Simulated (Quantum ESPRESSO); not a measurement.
# In2Te2, 1 layer: a series in biaxial strain, part 5 of 7

Aim: how the results for In2Te2, 1 layer change with biaxial strain.

Quantum ESPRESSO 7.5; plane-wave DFT, PBE, GBRV ultrasoft pseudopotentials.

So far. Step 3 (Relaxing the ions, -4 %): The relaxation lowers the energy by 13 meV an atom. Step 6 (Bands along a path, -4 %): Along this path the valence top lies at Γ and the conduction bottom at M.

## 7. Relaxing the ions, -3 %

m1.relax.in reads:

```
&control
  prefix = 'm1.relax'
  outdir = './out'
  pseudo_dir = './pseudo'
  nstep = 40
  forc_conv_thr = 0.0003
  calculation = 'relax'
  tstress = .true.
/
&system
  ibrav = 0
  nat = 4
  ntyp = 2
  ecutwfc = 50
  ecutrho = 250
  occupations = 'smearing'
  smearing = 'fd'
  degauss = 0.002
/
&electrons
  conv_thr = 1e-09
  mixing_beta = 0.4
  electron_maxstep = 120
  mixing_mode = 'plain'
/
&ions
/
ATOMIC_SPECIES
  Te  127.6000  te_pbe_v1.uspp.F.UPF
  In  114.8180  in_pbe_v1.4.uspp.F.UPF
CELL_PARAMETERS angstrom
  4.24548279927000 0.00000000000000 0.00000000000000
  -2.12274140012000 3.67669595594000 0.00000000000000
  0.00000000000000 0.00000000000000 20.29933350300000
ATOMIC_POSITIONS crystal
  Te  0.333333333300 0.666666666700 0.362087845600
  In  0.000000000000 0.000000000000 0.430525210500
  In  0.000000000000 0.000000000000 0.569474789500
  Te  0.333333333300 0.666666666700 0.637912154400
K_POINTS automatic
  12 12 1 0 0 0
```

On the command line:

```console
$ OMP_NUM_THREADS=1 mpirun -n 8 pw.x -nk 8 -in m1.relax.in > m1.relax.out
```

The log of the run:

```text
[banner, memory and clock lines left out]
Program PWSCF v.7.5 starts
[...]
Message from routine setup:
[...]
number of electrons       =        38.00
     number of Kohn-Sham states=           23
     kinetic-energy cutoff     =      50.0000  Ry
     charge density cutoff     =     250.0000  Ry
[...]
number of k points=    19  Fermi-Dirac smearing, width (Ry)=  0.0020
[...]
Dense  grid:   142675 G-vectors     FFT dimensions: (  45,  45, 200)
[...]
negative rho (up, down):  4.722E-04 0.000E+00
     Starting wfcs are   26 randomized atomic wfcs
[...]
negative rho (up, down):  4.239E-04 0.000E+00
[...]
estimated scf accuracy    <       4.13822493 Ry
[...]
negative rho (up, down):  4.552E-04 0.000E+00
[...]
estimated scf accuracy    <       0.15688102 Ry
[...]
negative rho (up, down):  4.858E-04 0.000E+00
[...]
estimated scf accuracy    <       0.09957240 Ry
[...]
negative rho (up, down):  5.015E-04 0.000E+00
[...]
estimated scf accuracy    <       0.00750705 Ry
[...]
negative rho (up, down):  5.090E-04 0.000E+00
[...]
estimated scf accuracy    <       0.00032520 Ry
[...]
negative rho (up, down):  5.107E-04 0.000E+00
[...]
estimated scf accuracy    <       0.00003234 Ry
[...]
negative rho (up, down):  5.141E-04 0.000E+00
[...]
estimated scf accuracy    <       0.00001418 Ry
[...]
negative rho (up, down):  5.146E-04 0.000E+00
[...]
estimated scf accuracy    <       0.00000176 Ry
[...]
negative rho (up, down):  5.156E-04 0.000E+00
[...]
estimated scf accuracy    <       0.00000051 Ry
[...]
negative rho (up, down):  5.162E-04 0.000E+00
[...]
estimated scf accuracy    <       0.00000002 Ry
[...]
negative rho (up, down):  5.166E-04 0.000E+00
[...]
estimated scf accuracy    <          7.8E-09 Ry
[...]
negative rho (up, down):  5.168E-04 0.000E+00
[...]
estimated scf accuracy    <          2.1E-09 Ry
[...]
negative rho (up, down):  5.172E-04 0.000E+00
[...]
the Fermi energy is     0.0691 ev
!    total energy              =    -320.05151707 Ry
     estimated scf accuracy    <          2.4E-11 Ry
     smearing contrib. (-TS)   =      -0.00000000 Ry
     internal energy E=F+TS    =    -320.05151707 Ry
[...]
one-electron contribution =   -1007.95735600 Ry
     hartree contribution      =     519.15212793 Ry
     xc contribution           =    -104.48003916 Ry
     ewald contribution        =     273.23375015 Ry
     convergence has been achieved in  13 iterations
     negative rho (up, down):  5.172E-04 0.000E+00
[...]
Total force =     0.033643     Total SCF correction =     0.000030
[...]
negative rho (up, down):  5.172E-04 0.000E+00
[...]
negative rho (up, down):  5.141E-04 0.000E+00
[...]
negative rho (up, down):  5.173E-04 0.000E+00
[...]
estimated scf accuracy    <       0.00051926 Ry
[...]
negative rho (up, down):  5.181E-04 0.000E+00
[...]
estimated scf accuracy    <       0.00067623 Ry
[...]
negative rho (up, down):  5.187E-04 0.000E+00
[...]
estimated scf accuracy    <       0.00000535 Ry
[...]
negative rho (up, down):  5.194E-04 0.000E+00
[...]
estimated scf accuracy    <       0.00000473 Ry
[...]
negative rho (up, down):  5.198E-04 0.000E+00
[...]
estimated scf accuracy    <       0.00000006 Ry
[...]
negative rho (up, down):  5.200E-04 0.000E+00
[...]
estimated scf accuracy    <          8.6E-09 Ry
[...]
negative rho (up, down):  5.202E-04 0.000E+00
[...]
estimated scf accuracy    <          3.8E-09 Ry
[...]
negative rho (up, down):  5.204E-04 0.000E+00
[...]
the Fermi energy is     0.0554 ev
!    total energy              =    -320.05245497 Ry
     estimated scf accuracy    <          1.1E-10 Ry
     smearing contrib. (-TS)   =      -0.00000000 Ry
     internal energy E=F+TS    =    -320.05245497 Ry
[...]
one-electron contribution =   -1008.29909137 Ry
     hartree contribution      =     519.32341427 Ry
     xc contribution           =    -104.47091615 Ry
     ewald contribution        =     273.39413829 Ry
     convergence has been achieved in   8 iterations
     negative rho (up, down):  5.204E-04 0.000E+00
[...]
Total force =     0.022249     Total SCF correction =     0.000052
[...]
negative rho (up, down):  5.204E-04 0.000E+00
[...]
negative rho (up, down):  5.154E-04 0.000E+00
[...]
negative rho (up, down):  5.180E-04 0.000E+00
[...]
estimated scf accuracy    <       0.00043124 Ry
[...]
negative rho (up, down):  5.184E-04 0.000E+00
[...]
estimated scf accuracy    <       0.00060702 Ry
[...]
negative rho (up, down):  5.188E-04 0.000E+00
[...]
estimated scf accuracy    <       0.00000538 Ry
[...]
negative rho (up, down):  5.194E-04 0.000E+00
[...]
estimated scf accuracy    <       0.00000442 Ry
[...]
negative rho (up, down):  5.197E-04 0.000E+00
[...]
estimated scf accuracy    <       0.00000004 Ry
[...]
negative rho (up, down):  5.199E-04 0.000E+00
[...]
estimated scf accuracy    <       0.00000001 Ry
[...]
negative rho (up, down):  5.200E-04 0.000E+00
[...]
estimated scf accuracy    <          3.2E-09 Ry
[...]
negative rho (up, down):  5.201E-04 0.000E+00
[...]
estimated scf accuracy    <          4.0E-10 Ry
[...]
negative rho (up, down):  5.202E-04 0.000E+00
[...]
the Fermi energy is     0.0502 ev
!    total energy              =    -320.05303873 Ry
     estimated scf accuracy    <          1.5E-11 Ry
     smearing contrib. (-TS)   =      -0.00000000 Ry
     internal energy E=F+TS    =    -320.05303873 Ry
[...]
one-electron contribution =   -1008.19087167 Ry
     hartree contribution      =     519.26954918 Ry
     xc contribution           =    -104.46098666 Ry
     ewald contribution        =     273.32927042 Ry
     convergence has been achieved in   9 iterations
     negative rho (up, down):  5.202E-04 0.000E+00
[...]
Total force =     0.011643     Total SCF correction =     0.000013
[...]
negative rho (up, down):  5.202E-04 0.000E+00
[...]
negative rho (up, down):  5.159E-04 0.000E+00
[...]
negative rho (up, down):  5.168E-04 0.000E+00
[...]
estimated scf accuracy    <       0.00022696 Ry
[...]
negative rho (up, down):  5.166E-04 0.000E+00
[...]
estimated scf accuracy    <       0.00035000 Ry
[...]
negative rho (up, down):  5.166E-04 0.000E+00
[...]
estimated scf accuracy    <       0.00000449 Ry
[...]
negative rho (up, down):  5.169E-04 0.000E+00
[...]
smearing contrib. (-TS)   =      -0.00000000 Ry
     internal energy E=F+TS    =    -320.05334886 Ry
[...]
one-electron contribution =   -1006.15197551 Ry
     hartree contribution      =     518.25261030 Ry
     xc contribution           =    -104.44688826 Ry
     ewald contribution        =     272.29290461 Ry
     convergence has been achieved in   7 iterations
     negative rho (up, down):  5.169E-04 0.000E+00
[...]
Total force =     0.007607     Total SCF correction =     0.000001
[...]
negative rho (up, down):  5.169E-04 0.000E+00
[...]
negative rho (up, down):  5.185E-04 0.000E+00
[...]
negative rho (up, down):  5.177E-04 0.000E+00
[...]
estimated scf accuracy    <       0.00003961 Ry
[...]
negative rho (up, down):  5.174E-04 0.000E+00
[...]
estimated scf accuracy    <       0.00002407 Ry
[...]
negative rho (up, down):  5.172E-04 0.000E+00
[...]
estimated scf accuracy    <       0.00000077 Ry
[...]
negative rho (up, down):  5.170E-04 0.000E+00
[...]
estimated scf accuracy    <       0.00000012 Ry
[...]
negative rho (up, down):  5.169E-04 0.000E+00
[...]
estimated scf accuracy    <       0.00000002 Ry
[...]
negative rho (up, down):  5.168E-04 0.000E+00
[...]
estimated scf accuracy    <          3.0E-09 Ry
[...]
negative rho (up, down):  5.168E-04 0.000E+00
[...]
estimated scf accuracy    <          1.3E-10 Ry
[...]
negative rho (up, down):  5.168E-04 0.000E+00
[...]
estimated scf accuracy    <          1.2E-11 Ry
[...]
negative rho (up, down):  5.167E-04 0.000E+00
[...]
the Fermi energy is     0.0445 ev
!    total energy              =    -320.05343063 Ry
     estimated scf accuracy    <          3.3E-12 Ry
     smearing contrib. (-TS)   =      -0.00000000 Ry
     internal energy E=F+TS    =    -320.05343063 Ry
[...]
one-electron contribution =   -1004.67674531 Ry
     hartree contribution      =     517.51718740 Ry
     xc contribution           =    -104.44377752 Ry
     ewald contribution        =     271.54990480 Ry
     convergence has been achieved in   9 iterations
     negative rho (up, down):  5.167E-04 0.000E+00
[...]
Total force =     0.006888     Total SCF correction =     0.000006
[...]
negative rho (up, down):  5.167E-04 0.000E+00
[...]
negative rho (up, down):  5.195E-04 0.000E+00
[...]
negative rho (up, down):  5.176E-04 0.000E+00
[...]
estimated scf accuracy    <       0.00017459 Ry
[...]
negative rho (up, down):  5.171E-04 0.000E+00
[...]
estimated scf accuracy    <       0.00016488 Ry
[...]
negative rho (up, down):  5.167E-04 0.000E+00
[...]
estimated scf accuracy    <       0.00000169 Ry
[...]
negative rho (up, down):  5.164E-04 0.000E+00
[...]
estimated scf accuracy    <       0.00000039 Ry
[...]
negative rho (up, down):  5.162E-04 0.000E+00
[...]
estimated scf accuracy    <       0.00000004 Ry
[...]
negative rho (up, down):  5.160E-04 0.000E+00
[...]
estimated scf accuracy    <          4.0E-09 Ry
[...]
negative rho (up, down):  5.159E-04 0.000E+00
[...]
estimated scf accuracy    <          1.3E-10 Ry
[...]
negative rho (up, down):  5.159E-04 0.000E+00
[...]
estimated scf accuracy    <          3.4E-11 Ry
[...]
negative rho (up, down):  5.159E-04 0.000E+00
[...]
estimated scf accuracy    <          1.5E-11 Ry
[...]
negative rho (up, down):  5.158E-04 0.000E+00
[...]
the Fermi energy is     0.0476 ev
!    total energy              =    -320.05353990 Ry
     estimated scf accuracy    <          2.9E-13 Ry
     smearing contrib. (-TS)   =      -0.00000000 Ry
     internal energy E=F+TS    =    -320.05353990 Ry
[...]
one-electron contribution =   -1002.22103867 Ry
     hartree contribution      =     516.29301655 Ry
     xc contribution           =    -104.43947930 Ry
     ewald contribution        =     270.31396152 Ry
     convergence has been achieved in  10 iterations
     negative rho (up, down):  5.158E-04 0.000E+00
[...]
Total force =     0.005143     Total SCF correction =     0.000002
[...]
negative rho (up, down):  5.158E-04 0.000E+00
[...]
negative rho (up, down):  5.192E-04 0.000E+00
[...]
negative rho (up, down):  5.154E-04 0.000E+00
[...]
estimated scf accuracy    <       0.00060301 Ry
[...]
negative rho (up, down):  5.145E-04 0.000E+00
[...]
estimated scf accuracy    <       0.00071022 Ry
[...]
negative rho (up, down):  5.141E-04 0.000E+00
[...]
estimated scf accuracy    <       0.00000357 Ry
[...]
negative rho (up, down):  5.135E-04 0.000E+00
[...]
estimated scf accuracy    <       0.00000376 Ry
[...]
negative rho (up, down):  5.132E-04 0.000E+00
[...]
estimated scf accuracy    <       0.00000029 Ry
[...]
negative rho (up, down):  5.130E-04 0.000E+00
[...]
estimated scf accuracy    <       0.00000010 Ry
[...]
negative rho (up, down):  5.129E-04 0.000E+00
[...]
estimated scf accuracy    <       0.00000002 Ry
[...]
negative rho (up, down):  5.128E-04 0.000E+00
[...]
estimated scf accuracy    <          1.7E-09 Ry
[...]
negative rho (up, down):  5.128E-04 0.000E+00
[...]
estimated scf accuracy    <          1.3E-10 Ry
[...]
negative rho (up, down):  5.127E-04 0.000E+00
[...]
estimated scf accuracy    <          8.9E-11 Ry
[...]
negative rho (up, down):  5.127E-04 0.000E+00
[...]
estimated scf accuracy    <          9.8E-11 Ry
[...]
negative rho (up, down):  5.127E-04 0.000E+00
[...]
the Fermi energy is     0.0528 ev
!    total energy              =    -320.05363437 Ry
     estimated scf accuracy    <          1.2E-12 Ry
     smearing contrib. (-TS)   =      -0.00000000 Ry
     internal energy E=F+TS    =    -320.05363437 Ry
[...]
one-electron contribution =    -998.29142937 Ry
     hartree contribution      =     514.33403045 Ry
     xc contribution           =    -104.43345696 Ry
     ewald contribution        =     268.33722151 Ry
     convergence has been achieved in  12 iterations
     negative rho (up, down):  5.127E-04 0.000E+00
[...]
Total force =     0.001914     Total SCF correction =     0.000005
[...]
negative rho (up, down):  5.127E-04 0.000E+00
[...]
negative rho (up, down):  5.132E-04 0.000E+00
[...]
negative rho (up, down):  5.120E-04 0.000E+00
[...]
estimated scf accuracy    <       0.00008033 Ry
[...]
negative rho (up, down):  5.117E-04 0.000E+00
[...]
estimated scf accuracy    <       0.00007281 Ry
[...]
negative rho (up, down):  5.114E-04 0.000E+00
[...]
estimated scf accuracy    <       0.00000082 Ry
[...]
negative rho (up, down):  5.112E-04 0.000E+00
[...]
estimated scf accuracy    <       0.00000022 Ry
[...]
negative rho (up, down):  5.110E-04 0.000E+00
[...]
estimated scf accuracy    <       0.00000005 Ry
[...]
negative rho (up, down):  5.109E-04 0.000E+00
[...]
estimated scf accuracy    <          2.2E-09 Ry
[...]
negative rho (up, down):  5.109E-04 0.000E+00
[...]
estimated scf accuracy    <          3.2E-10 Ry
[...]
negative rho (up, down):  5.109E-04 0.000E+00
[...]
estimated scf accuracy    <          3.1E-11 Ry
[...]
negative rho (up, down):  5.108E-04 0.000E+00
[...]
the Fermi energy is     0.0548 ev
!    total energy              =    -320.05364368 Ry
     estimated scf accuracy    <          6.0E-12 Ry
     smearing contrib. (-TS)   =      -0.00000000 Ry
     internal energy E=F+TS    =    -320.05364368 Ry
[...]
one-electron contribution =    -996.83805059 Ry
     hartree contribution      =     513.60951606 Ry
     xc contribution           =    -104.43171678 Ry
     ewald contribution        =     267.60660763 Ry
     convergence has been achieved in   9 iterations
     negative rho (up, down):  5.108E-04 0.000E+00
[...]
Total force =     0.000389     Total SCF correction =     0.000011
[...]
negative rho (up, down):  5.108E-04 0.000E+00
[...]
```

It took 3.6 min on 8 MPI ranks of Arm Neoverse V1, shared host; peak memory 1.6 GiB.

The steps of the relaxation:

| step | energy less that of the first step (eV) | largest force (eV/Å) |
| --- | --- | --- |
| 1 | 0.0000 | 0.4470 |
| 2 | -0.0128 | 0.3113 |
| 3 | -0.0207 | 0.2006 |
| 4 | -0.0240 | 0.1080 |
| 5 | -0.0249 | 0.1224 |
| 6 | -0.0260 | 0.1165 |
| 7 | -0.0275 | 0.0902 |
| 8 | -0.0288 | 0.0348 |
| 9 | -0.0289 | 0.0062 |

The atoms that moved most (Å):

| atom | dx | dy | dz | length |
| --- | --- | --- | --- | --- |
| Te1 | 0.000 | 0.000 | -0.065 | 0.065 |
| Te4 | 0.000 | 0.000 | 0.065 | 0.065 |
| In2 | 0.000 | 0.000 | 0.005 | 0.005 |
| In3 | 0.000 | 0.000 | -0.005 | 0.005 |

The relaxed structure:

```cif
data_structure
_symmetry_space_group_name_H-M 'P 1'
_symmetry_Int_Tables_number 1
_cell_length_a 4.2455
_cell_length_b 4.2455
_cell_length_c 20.2993
_cell_angle_alpha 90.000
_cell_angle_beta 90.000
_cell_angle_gamma 120.000
_cell_volume 316.86
loop_
_atom_site_label
_atom_site_type_symbol
_atom_site_fract_x
_atom_site_fract_y
_atom_site_fract_z
_atom_site_occupancy
Te1 Te 0.33333 0.66667 0.35891 1
In2 In 0.00000 0.00000 0.43078 1
In3 In 0.00000 0.00000 0.56922 1
Te4 Te 0.33333 0.66667 0.64109 1
```

The relaxation lowers the energy by 7 meV an atom.

This step gave:

| Item | Value |
| --- | --- |
| free energy | -4354.5517 eV |
| Fermi energy | 0.0548 eV |

## 8. Ground state, -3 %

m1.scf.in reads:

```
&control
  prefix = 'm1.scf'
  outdir = './out'
  pseudo_dir = './pseudo'
  calculation = 'scf'
  tprnfor = .true.
/
&system
  ibrav = 0
  nat = 4
  ntyp = 2
  ecutwfc = 40
  ecutrho = 200
  occupations = 'smearing'
  smearing = 'fd'
  degauss = 0.002
  nbnd = 23
/
&electrons
  conv_thr = 1e-09
  mixing_beta = 0.4
  electron_maxstep = 120
  mixing_mode = 'plain'
/
ATOMIC_SPECIES
  Te  127.6000  te_pbe_v1.uspp.F.UPF
  In  114.8180  in_pbe_v1.4.uspp.F.UPF
CELL_PARAMETERS angstrom
  4.24548279927000 0.00000000000000 0.00000000000000
  -2.12274140012000 3.67669595594000 0.00000000000000
  0.00000000000000 0.00000000000000 20.29933350300000
ATOMIC_POSITIONS crystal
  Te  0.333333333300 0.666666666700 0.358906919600
  In  0.000000000000 0.000000000000 0.430783293900
  In  0.000000000000 0.000000000000 0.569216706100
  Te  0.333333333300 0.666666666700 0.641093080400
K_POINTS automatic
  12 12 1 0 0 0
```

On the command line:

```console
$ OMP_NUM_THREADS=1 mpirun -n 8 pw.x -nk 8 -in m1.scf.in > m1.scf.out
```

The log of the run:

```text
[banner, memory and clock lines left out]
Program PWSCF v.7.5 starts
[...]
Message from routine setup:
[...]
number of electrons       =        38.00
     number of Kohn-Sham states=           23
     kinetic-energy cutoff     =      40.0000  Ry
     charge density cutoff     =     200.0000  Ry
[...]
number of k points=    19  Fermi-Dirac smearing, width (Ry)=  0.0020
[...]
Dense  grid:   102005 G-vectors     FFT dimensions: (  40,  40, 180)
[...]
negative rho (up, down):  2.623E-04 0.000E+00
     Starting wfcs are   26 randomized atomic wfcs
[...]
negative rho (up, down):  1.457E-04 0.000E+00
[...]
estimated scf accuracy    <       4.23154406 Ry
[...]
negative rho (up, down):  1.101E-04 0.000E+00
[...]
estimated scf accuracy    <       0.28151095 Ry
[...]
negative rho (up, down):  1.273E-04 0.000E+00
[...]
estimated scf accuracy    <       0.20382267 Ry
[...]
negative rho (up, down):  1.592E-04 0.000E+00
[...]
estimated scf accuracy    <       0.00799989 Ry
[...]
negative rho (up, down):  1.155E-04 0.000E+00
[...]
estimated scf accuracy    <       0.00031264 Ry
[...]
negative rho (up, down):  9.973E-05 0.000E+00
[...]
estimated scf accuracy    <       0.00003066 Ry
[...]
negative rho (up, down):  8.772E-05 0.000E+00
[...]
estimated scf accuracy    <       0.00002094 Ry
[...]
negative rho (up, down):  8.338E-05 0.000E+00
[...]
estimated scf accuracy    <       0.00000210 Ry
[...]
negative rho (up, down):  8.148E-05 0.000E+00
[...]
estimated scf accuracy    <       0.00000078 Ry
[...]
negative rho (up, down):  8.071E-05 0.000E+00
[...]
estimated scf accuracy    <       0.00000002 Ry
[...]
negative rho (up, down):  8.040E-05 0.000E+00
[...]
estimated scf accuracy    <       0.00000002 Ry
[...]
negative rho (up, down):  8.027E-05 0.000E+00
[...]
estimated scf accuracy    <          5.2E-09 Ry
[...]
negative rho (up, down):  8.016E-05 0.000E+00
[...]
the Fermi energy is     0.1201 ev
!    total energy              =    -320.04621338 Ry
     estimated scf accuracy    <          4.5E-10 Ry
     smearing contrib. (-TS)   =      -0.00000000 Ry
     internal energy E=F+TS    =    -320.04621338 Ry
[...]
one-electron contribution =    -996.82568622 Ry
     hartree contribution      =     513.60252370 Ry
     xc contribution           =    -104.42965856 Ry
     ewald contribution        =     267.60660770 Ry
     convergence has been achieved in  13 iterations
     negative rho (up, down):  8.016E-05 0.000E+00
[...]
Total force =     0.000386     Total SCF correction =     0.000044
[...]
```

The job ended after 21 s (8 MPI ranks; peak memory 1.2 GiB; 2.8 min of CPU time).

This step gave:

```
free energy                          : -4354.4506 eV
Fermi energy                         : 0.1201 eV
valence top, on the run's zero       : -0.6902 eV
conduction bottom, on the run's zero : 0.8996 eV
gap by band count                    : 1.590 eV
```

[end of part 5 of 7]

[Logs are printed without paths, hosts, clocks, repeated set-up lines and the standing remarks that a program may print on its own settings, such as how far it seeks lower states.]

[Hosts, paths, dates, database ids (printed as entryN), source tags and the programs' standing remarks are cut or masked in the printed files.]

[Maps of the electrostatic potential energy from the unnamed code leave out the sawtooth potential of an applied field or a dipole correction, so their vacuum need not be flat; planar profiles and work functions include it.]
